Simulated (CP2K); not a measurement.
Two runs for the S L₂,₃ edge of 2-chlorothiophene. Run A: CP2K XAS_TDP, all-electron GAPW, PBEh(45%), aug-pc-1, TDA, ZORA, spin–orbit coupling. Run B has a fault in its input.

First lines with a strength over 0.0003. A:

| atom | energy (eV) | states | strength, one atom |
| --- | --- | --- | --- |
| S6 (bonded to 2 C) | 163.69 | 2 | 0.0019 |
|  | 163.77 | 3 | 0.0007 |
|  | 163.82 | 1 | 0.0004 |
|  | 163.96 | 2 | 0.0005 |
|  | 164.19 | 1 | 0.0018 |

B:

| atom | energy (eV) | states | strength, one atom |
| --- | --- | --- | --- |
| S6 (bonded to 2 C) | 163.69 | 2 | 0.0019 |
|  | 163.77 | 3 | 0.0007 |
|  | 163.82 | 1 | 0.0004 |
|  | 163.96 | 2 | 0.0005 |
|  | 164.20 | 1 | 0.0019 |

Q: What went wrong in run B?

Far too few excited states (number of states from 16 to 2). The lowest line over the strength cut lies at 163.69 eV, against 163.69 eV (PBEh(45%), aug-pc-1). Another fault could leave a like mark.

Run times and hardware (CP2K, PBEh(45%), all-electron, C4H3ClS, 9 atoms, basis aug-pc-1), all on 2 threads of Arm Neoverse V2, shared host:

| run | wall time |
| --- | --- |
| core-level spectrum | 1.8 min |
| core-level spectrum (altered settings) | 25 s |

[Hosts, paths, dates, database ids (printed as entryN), source tags and the programs' standing remarks are cut or masked in the printed files.]
